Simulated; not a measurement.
# SrH3PbI: complex band structure, part 2 of 2

Wanted: the relaxed cell of SrH3PbI, its band edges and its decay constants. It is built by putting Pb for part of the Sr in the Sr2H3I structure of space group P-3m1, with the volume rescaled by atomic radii. The parent structure comes from the Materials Project.

PBEsol DFT, plane waves, PAW files (the session's first sound run).

So far, gap on the k-mesh (eV): step 3 (band edges) 0.574; step 4 (complex bands, plane (100), k-mesh 6×4×6) 0.573.

The structure was built from a prototype and need not be the compound's stable phase.

## Step 5: Complex bands, plane (101), k-mesh 8×8×8 (continued)

K parallel (0, 0); values up to 1.5 1/Å, a degenerate pair printed once or twice; energies at which all values exceed this have no row. The Im kz of the slowest decaying states by energy, zero at the highest filled level on the SCF mesh:

| energy (eV) | decay 1 (Å⁻¹) | decay 2 (Å⁻¹) | decay 3 (Å⁻¹) | decay 4 (Å⁻¹) |
| --- | --- | --- | --- | --- |
| -1.00 | 0.110 | 0.195 | 0.379 | 0.470 |
| -0.88 | 0.178 | 0.378 | 0.478 | 0.590 |
| -0.76 | 0.196 | 0.377 | 0.485 | 0.586 |
| -0.64 | 0.210 | 0.375 | 0.491 | 0.581 |
| -0.52 | 0.221 | 0.374 | 0.495 | 0.576 |
| -0.40 | 0.230 | 0.372 | 0.499 | 0.570 |
| -0.22 | 0.240 | 0.368 | 0.502 | 0.559 |
| -0.10 | 0.245 | 0.365 | 0.503 | 0.552 |
| 0.02 | 0.0414 | 0.247 | 0.361 | 0.503 |
| 0.14 | 0.107 | 0.246 | 0.357 | 0.502 |
| 0.26 | 0.148 | 0.243 | 0.352 | 0.500 |
| 0.38 | 0.187 | 0.234 | 0.346 | 0.495 |
| 0.50 | 0.220 | 0.226 | 0.340 | 0.457 |
| 0.62 | 0.207 | 0.257 | 0.332 | 0.410 |
| 0.74 | 0.192 | 0.280 | 0.323 | 0.345 |
| 0.92 | 0.161 | 0.307 | 0.307 | 0.435 |
| 1.04 | 0.123 | 0.293 | 0.324 | 0.446 |
| 1.16 | 0.277 | 0.343 | 0.431 | 0.431 |
| 1.28 | 0.255 | 0.384 | 0.416 | 0.511 |
| 1.40 | 0.222 | 0.380 | 0.400 | 0.504 |
| 1.52 | 0.0508 | 0.157 | 0.373 | 0.383 |

K parallel (0, 0). Table of Re kz of states that move upwards by energy, zero at the highest filled level on the SCF mesh:

| energy (eV) | channel 1 (Å⁻¹) | channel 2 (Å⁻¹) | channel 3 (Å⁻¹) |
| --- | --- | --- | --- |
| -1.00 | -0.361 | - | - |
| -0.88 | -0.326 | - | - |
| -0.76 | -0.291 | - | - |
| -0.64 | -0.258 | - | - |
| -0.52 | -0.225 | - | - |
| -0.40 | -0.192 | - | - |
| -0.28 | -0.156 | - | - |
| -0.16 | -0.115 | - | - |
| -0.04 | -0.0563 | - | - |
| 0.02 | - | - | - |
| 0.08 | - | - | - |
| 0.20 | - | - | - |
| 0.32 | - | - | - |
| 0.44 | - | - | - |
| 0.56 | - | - | - |
| 0.68 | - | - | - |
| 0.80 | - | - | - |
| 0.92 | -0.667 | - | - |
| 1.04 | -0.539 | - | - |
| 1.16 | -0.456 | -0.172 | 0.249 |
| 1.28 | -0.390 | -0.0810 | 0.405 |
| 1.40 | -0.333 | -0.0147 | 0.527 |
| 1.52 | -0.280 | 0.660 | - |

K parallel (-0.5, 0); values up to 1.5 1/Å, a degenerate pair printed once or twice; energies at which all values exceed this have no row. Table of Im kz of the slowest decaying states by energy, zero at the highest filled level on the SCF mesh:

| energy (eV) | decay 1 (Å⁻¹) | decay 2 (Å⁻¹) | decay 3 (Å⁻¹) | decay 4 (Å⁻¹) |
| --- | --- | --- | --- | --- |
| -1.00 | 0.0853 | 0.310 | 0.433 | 0.512 |
| -0.82 | 0.129 | 0.321 | 0.431 | 0.526 |
| -0.64 | 0.156 | 0.331 | 0.426 | 0.500 |
| -0.46 | 0.176 | 0.338 | 0.420 | 0.467 |
| -0.28 | 0.190 | 0.343 | 0.412 | 0.429 |
| -0.10 | 0.0688 | 0.198 | 0.346 | 0.386 |
| 0.02 | 0.139 | 0.200 | 0.347 | 0.353 |
| 0.08 | 0.165 | 0.198 | 0.335 | 0.347 |
| 0.26 | 0.206 | 0.271 | 0.345 | 0.384 |
| 0.44 | 0.180 | 0.222 | 0.341 | 0.372 |
| 0.62 | 0.233 | 0.334 | 0.359 | 0.564 |
| 0.80 | 0.220 | 0.261 | 0.320 | 0.344 |
| 0.98 | 0.206 | 0.292 | 0.327 | 0.522 |
| 1.16 | 0.189 | 0.290 | 0.307 | 0.499 |
| 1.34 | 0.165 | 0.283 | 0.283 | 0.472 |
| 1.52 | 0.127 | 0.251 | 0.272 | 0.425 |

K parallel (-0.5, 0). Re kz of states that move upwards, channel 1 against energy, zero at the highest filled level on the SCF mesh:

| energy (eV) | Re kz of states that move upwards, channel 1 (Å⁻¹) |
| --- | --- |
| -1.00 | -0.202 |
| -0.94 | -0.185 |
| -0.82 | -0.150 |
| -0.76 | -0.132 |
| -0.64 | -0.0946 |
| -0.58 | -0.0749 |
| -0.46 | -0.0326 |
| -0.40 | -0.00955 |
| -0.28 | 0.0439 |
| -0.22 | 0.0780 |
| -0.16 | 0.128 |
| -0.04 | - |
| 0.02 | - |
| 0.14 | - |
| 0.20 | - |
| 0.32 | - |
| 0.38 | - |
| 0.50 | - |
| 0.56 | - |
| 0.68 | -0.622 |
| 0.74 | -0.579 |
| 0.80 | -0.543 |
| 0.92 | -0.481 |
| 0.98 | -0.452 |
| 1.10 | -0.398 |
| 1.16 | -0.372 |
| 1.28 | -0.319 |
| 1.34 | -0.291 |
| 1.46 | -0.231 |
| 1.52 | -0.195 |

At the listed wavevectors the last open channel is at -0.04 eV and the next at +0.62 eV on the grid. At +0.26 eV, the grid energy nearest the filling level (the middle of the gap on the SCF mesh), the slowest state at the listed wavevectors decays with κ = 0.148 Å⁻¹, its amplitude falling by e over 6.8 Å; the first such run, plane (100), gave 0.137 Å⁻¹.

## Step 6: The same cell, other settings

This step: PBEsol DFT, plane waves, PAW files; complex bands by layer matching along the plane's normal; changed: output.transmission.e_range = [-0.02, 0.02], output.transmission.de = 0.01, scf.max_iter = 75.

This run repeats an earlier one, its twin (the complex run, plane (100)), with three settings changed (output.transmission.e_range, output.transmission.de, scf.max_iter; files written aside). The setting was drawn as a possible misstep, on purpose. Where the input is shown as a difference, that is against the step before, not the twin.

File input.yaml:

```yaml
crystal:
  lattice:
    - [4.163090877, 0.0, 0.0]
    - [0.0, 7.487162074, 0.0]
    - [2.081545438, 0.0, 3.605342458]
  atoms:
    - { symbol: Sr, position: [0.6666666667, 0.6835608902, 0.6666666667] }
    - { symbol: Pb, position: [0.3333333333, 0.3356916322, 0.3333333333] }
    - { symbol: H, position: [0.0, 0.509681666, 0.0] }
    - { symbol: H, position: [0.6666666667, 0.361783955, 0.6666666667] }
    - { symbol: H, position: [0.3333333333, 0.622789415, 0.3333333333] }
    - { symbol: I, position: [0.0, 0.9864924417, 0.0] }
kpoints:
  mp_grid: { grid: [6, 4, 6] }
scf:
  occupations: { method: fixed }
  max_iter: 75
hamiltonian:
  xc: pbesol
output:
  eigenvalues: true
  transmission:
    leads: [[0, 0]]
    kpoints: [[0.0, 0.0], [-0.5, 0.0]]
    e_range: [-0.02, 0.02]
    de: 0.01
```

Command:

```sh
$ dft run input.yaml --threads 2 --pin off --max-ram 4096MiB --backend cpu --events-out ev --progress --plain --runs-dir out
```

It took 12 s on 2 threads of Arm Neoverse V2, shared host; peak memory 0.51 GiB.

Residual by cycle:

cycle, log10 residual and a bar from the least value:
```
        1       -1.6 ##############################
        2       -2.3 ##########################
        3       -3.3 #####################
        4       -4.5 ##############
        5       -5.7 ########
        6       -7.0
```

The run finished. A setting was moved off its sound value on purpose, so it serves as a test and not as the result.

The fault put into the input: a range too narrow for a conductance (output.transmission.e_range = [-0.02, 0.02] and output.transmission.de = 0.01).

## Step 7: Results

* band gap: 0.575 eV
* least decay constant at mid-gap, normal to (100): 0.137 Å⁻¹
* least decay constant at mid-gap, normal to (101): 0.148 Å⁻¹

**Reading.** With PBEsol, the slowest decay at the wavevectors tried is κ = 0.137 Å⁻¹, normal to (100). Through such a film the transmission near mid-gap falls as exp(−2κd), a factor of ten every 8.4 Å. The directions tried decay at nearly the same rate. A free electron under a barrier of half the gap would need a mass of 0.25 mₑ to decay at this rate. The compound is made up by substitution; its stability against other phases and against distortions of the cell's symmetry was not tested. A semilocal functional narrows gaps, while spin-orbit coupling, left out here, narrows them in compounds of heavy elements, so the error in κ can go either way.

[Logs are printed without paths, hosts, clocks, repeated set-up lines and the standing remarks that a program may print on its own settings, such as how far it seeks lower states.]

[Hosts, paths, dates, database ids (printed as entryN), source tags and the programs' standing remarks are cut or masked in the printed files.]

[New means built here by substitution; the compound itself may be known and measured.]
